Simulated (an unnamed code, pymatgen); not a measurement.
## NaZn2Ga2, a series: strain component xx

Space group I4/mmm (no. 139), a = 4.2509 Å, c = 11.0316 Å.

| site | atom | x | y | z |
| --- | --- | --- | --- | --- |
| 4e | Ga | 1/2 | 1/2 | 0.1144 |
| 4d | Zn | 1/2 | 0 | 1/4 |
| 2a | Na | 0 | 0 | 0 |

The structure is made up (other elements in a known structure type) and was relaxed with DFT (PBE) in that symmetry; it need not be stable.

Calculated pattern (pymatgen): kinematic powder X-ray diffraction, neutral independent atoms without anomalous dispersion, Lorentz-polarisation factor of an unpolarised beam without monochromator, isotropic B of 1.2 Å² (Ga), 1.08 Å² (Zn) and 1.87 Å² (Na).

Radiation: Mo Kα1 X-rays, λ = 0.7093 Å; lines of intensity 0.1 or more. The frame has x along a, y in the ab plane and z along c*. The series: strain component xx, fractional coordinates held.

Lines within 0.002° are merged and each list is scaled to its strongest, cut at its first lines and, in the strained lists, at 1. Unstrained pattern:

```csv
2θ (°),d (Å),I,hkl
7.373,5.5158,43.3,002
10.259,3.9666,60.6,101
13.552,3.0059,1.5,110
14.653,2.7811,36.4,103
14.777,2.7579,0.6,004
15.444,2.6394,100.0,112
19.210,2.1255,74.8,200
20.101,2.0321,90.8,114
20.602,1.9833,12.5,202
20.868,1.9583,28.3,105
21.824,1.8735,15.7,211
22.243,1.8386,7.6,006
24.246,1.6887,15.4,213
24.322,1.6835,0.4,204
26.137,1.5685,6.4,116
27.298,1.5029,22.9,220
27.774,1.4777,0.3,107
28.313,1.4501,4.3,222
28.512,1.4402,19.0,215
29.232,1.4054,2.9,301
29.553,1.3905,11.3,206
29.807,1.3790,7.1,008
```

Strain +0.005: cell a = 4.2722 Å, b = 4.2509 Å, c = 11.0316 Å, α = 90.00°, β = 90.00°, γ = 90.00°; space group Immm.

```tsv
2θ (°)	I	hkl
7.373	43.0	002
10.215	30.4	101
10.259	30.1	011
13.518	1.5	110
14.622	18.2	103
14.653	18.1	013
15.414	100.0	112
19.114	37.8	200
19.210	37.2	020
20.078	90.7	114
20.512	6.3	202
20.602	6.2	022
20.846	14.1	105
20.868	14.1	015
21.739	7.9	211
21.803	7.8	121
22.243	7.6	006
24.168	7.7	213
24.226	7.7	123
26.119	6.4	116
27.229	23.0	220
28.247	4.3	222
28.445	9.5	215
28.495	9.4	125
29.086	1.5	301
29.232	1.5	031
```

Strain +0.02: cell a = 4.3360 Å, b = 4.2509 Å, c = 11.0316 Å, α = 90.00°, β = 90.00°, γ = 90.00°; space group Immm.

```tsv
2θ (°)	I	hkl
7.373	42.4	002
10.084	30.9	101
10.259	29.6	011
13.419	1.5	110
14.530	18.2	103
14.653	17.8	013
15.327	100.0	112
18.830	38.9	200
19.210	36.6	020
20.011	90.2	114
20.247	6.5	202
20.602	6.1	022
20.781	14.1	105
20.868	13.9	015
21.488	8.1	211
21.741	7.8	121
22.243	7.4	006
23.942	7.9	213
24.170	7.6	123
26.066	6.3	116
27.026	23.3	220
28.051	4.3	222
28.251	9.6	215
28.447	9.4	125
28.656	1.6	301
29.232	1.4	031
```

At strain +0.02, 112 at 15.444° moves to 15.327°; 114 at 20.101° moves to 20.011°; 200 at 19.210° splits into 18.830° (200) and 19.210° (020); 101 at 10.259° splits into 10.084° (101) and 10.259° (011). The symmetry falls from I4/mmm to Immm. A line shifts by Δ(2θ) = −2 tan θ Δd/d, more at high angle for equal Δd/d.

**Question.** Another member of the series gives these lines. What strain (same component and sign)?

| 2θ (°) | I |
| --- | --- |
| 7.373 | 42.8 |
| 10.171 | 30.6 |
| 10.259 | 30.0 |
| 13.485 | 1.5 |
| 14.591 | 18.2 |
| 14.653 | 18.0 |
| 15.385 | 100.0 |
| 19.018 | 38.2 |
| 19.210 | 37.0 |
| 20.056 | 90.5 |
| 20.422 | 6.3 |
| 20.602 | 6.2 |
| 20.824 | 14.1 |
| 20.868 | 14.0 |
| 21.654 | 8.0 |
| 21.782 | 7.8 |
| 22.243 | 7.5 |
| 24.092 | 7.8 |

The line 200 stands at 19.114° for +0.005 and 18.830° for +0.02. Here it is at 19.018°, which interpolates to +0.0101. Strain +0.01; cell a = 4.2934 Å, b = 4.2509 Å, c = 11.0316 Å, α = 90.00°, β = 90.00°, γ = 90.00°.

Measured cost of this study's runs, whether or not they are used above (NaZn2Ga2), all on 4 threads of Intel Xeon Platinum 8375C at 2.90GHz (Ice Lake), shared host:

| program | run | level | atoms | k-mesh | cutoff | runs | wall time |
| --- | --- | --- | --- | --- | --- | --- | --- |
| pymatgen | X-ray powder pattern | – | – | – | – | 4 | 1.1 to 1.2 s each |
| unnamed code | cell relaxation | PBE | 5 | 9×9×9 | 420 eV | 1 | 21 s |

[Logs are printed without paths, hosts, clocks, repeated set-up lines and the standing remarks that a program may print on its own settings, such as how far it seeks lower states.]

[A formula made up here can match a known compound.]
